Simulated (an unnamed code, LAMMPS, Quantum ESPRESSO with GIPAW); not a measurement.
# Si3B4Na6O15: predicting 11B and 29Si parameters site by site

The model is a borosilicate glass of 28 atoms, Si3B4Na6O15, relaxed by DFT.

```xyz
28
Lattice="7.0492 0.0000 0.0000 0.0000 7.0492 0.0000 0.0000 0.0000 7.0492" Properties=species:S:1:pos:R:3 pbc="T T T"
Si    0.5097    1.3876    4.3321
Si    5.1068    5.3161    4.9742
Si    3.0703    3.7092    1.2035
B     2.4945    6.3371    4.4961
B     4.8272    5.7967    0.6220
B     1.8797    4.0413    3.7984
B     6.4863    6.5568    2.5980
Na    0.6053    1.3245    0.9585
Na    5.9190    3.6054    2.7477
Na    7.0196    3.5510    6.1294
Na    4.6751    1.7997    6.1370
Na    4.0953    1.1067    2.8422
Na    1.2865    5.6656    7.0579
O     5.1536    6.4715    1.7517
O     6.1859    5.7670    3.8446
O     1.9410    0.5121    4.1987
O     1.7959    5.1445    4.6674
O     5.6656    5.7030    6.5436
O     1.6752    3.3321    0.5173
O     3.8359    6.4129    4.7728
O     4.9307    3.7365    4.9215
O     0.9938    2.9948    4.0206
O     2.8208    4.0511    2.8349
O     4.3144    2.6818    1.1894
O     3.5634    5.1966    0.5376
O     6.9766    1.3195    5.8081
O     0.5510    6.2435    1.9112
O     6.5200    1.0639    3.0973
```

Atoms are numbered through the whole cell, in this order.

```csv
atom,surroundings,further,mean bond (Å),bridge angle (°)
Si1,Q3,next 3 B,1.656,138
Si2,Q3,next 3 B,1.654,136
Si3,Q2,next 2 B,1.650,135
B4,B[3],"next 1 B, 2 Si",1.380,134
B5,B[3],"next 1 B, 2 Si",1.389,128
B6,B[3],"next 1 B, 2 Si",1.381,141
B7,B[4],"next 1 B, 2 Si",1.517,132
```

Estimate the calculated NMR parameters of the sites listed (PBE; shieldings by GIPAW, field gradients by a separate PAW run).

Shifts follow from reference lines fitted to measured solids with this functional and these files. 11B: δ = (94.1 − σ) / 0.982, zero at BF3·OEt2, fitted to 4 measured sites in BN, Ca(BH4)2, CaB2Si2O8 and Na2Al2B2O7, with a scatter of 0.18 ppm (standard error over the points kept); 29Si: δ = (307.4 − σ) / 1.249, zero at TMS, fitted to 10 measured sites in Al2Si2O5(OH)4, Al2SiO5, BaSiO3, Li2Si2O5, LiAlSi2O6, Mg3Si4O10(OH)2, SiO2, SrLi2SiO4 and Zn4Si2O7(OH)2·H2O, with a scatter of 1.5 ppm (standard error over the points kept). Those crystals were relaxed in atoms and cell by the unnamed code on the PAW set used for this model (soft_2). The σ that goes into the lines is σ_iso plus the shape term of a spherical sample, 7.2 ppm here. NaBH4 (an ordered model of a disordered phase, 8 ppm off the line) was left out of the boron fit. The silicon line rests on four-coordinate oxides alone.

σ_iso is given with the printed shape term taken off. C_Q is for 11B.

```csv
atom,σ_iso (ppm),span (ppm),δ_iso (ppm),C_Q (MHz),η_Q
Si1,409.4,159.4,-87.5,-,-
Si2,409.0,142.2,-87.2,-,-
Si3,403.1,164.6,-82.5,-,-
B4,71.5,3.7,15.6,2.58,0.05
B5,70.2,26.7,16.9,2.56,0.26
B6,77.0,19.6,10.0,2.26,0.22
B7,84.3,59.7,2.6,-1.77,0.16
```

Higher coordination shields B: the mean shift drops by 12 ppm for each further neighbour, judged on single atoms in some classes. The mean 29Si shift falls with the number of bridging anions, by 5 ppm per bridge from Q2 to Q3, the order on which Qn assignments rest, though with so few atoms angles weigh in as well. The shares of structural units belong to this one small cell, cooled at 100 K/ps, and are not those of a real glass; strain and the lack of motion tend to raise C_Q of tetrahedral and modifier sites. Four-coordinate boron with a non-bridging oxygen, which this model holds, is rare in real glasses and comes from the quench potential. The relaxation stopped short of its force tolerance, so the values carry some ppm of added noise. The response used a single k-point, (¼, ¼, ¼). In tests on three oxide cells of about 25 atoms that left errors of 1 to 3.5 ppm on Si and Al, under 1 ppm on B, Li and H and 5 to 12 ppm on O (r.m.s., against a shifted 2×2×2 mesh); other nuclei were not tested. Spans missed by up to 10 ppm on Si and Al and by tens of ppm on O, so none are given for anions.

Wall times in the study that this comes from, which may hold more runs than are used here (PBE, Na6Si3B4O15, 28 atoms), on shared hosts:

| program | run | k-mesh | cutoff | hardware | wall time |
| --- | --- | --- | --- | --- | --- |
| unnamed code | SCF and fields at the nuclei | 2×2×2 | 420 eV | 2 threads of Intel Xeon at 2.30GHz | 12 s |

Each time is that of one step. Some steps read the files of earlier runs, which need not all be listed here.

[Logs are printed without paths, hosts, clocks, repeated set-up lines and the standing remarks that a program may print on its own settings, such as how far it seeks lower states.]

[Hosts, paths, dates, database ids (printed as entryN), source tags and the programs' standing remarks are cut or masked in the printed files.]

[Where a shifted k mesh is named, it is that of the shielding runs; field gradients and relaxations by the unnamed code can have run on the unshifted mesh.]

[This study's Quantum ESPRESSO runs used a patched development version (8.0dev).]
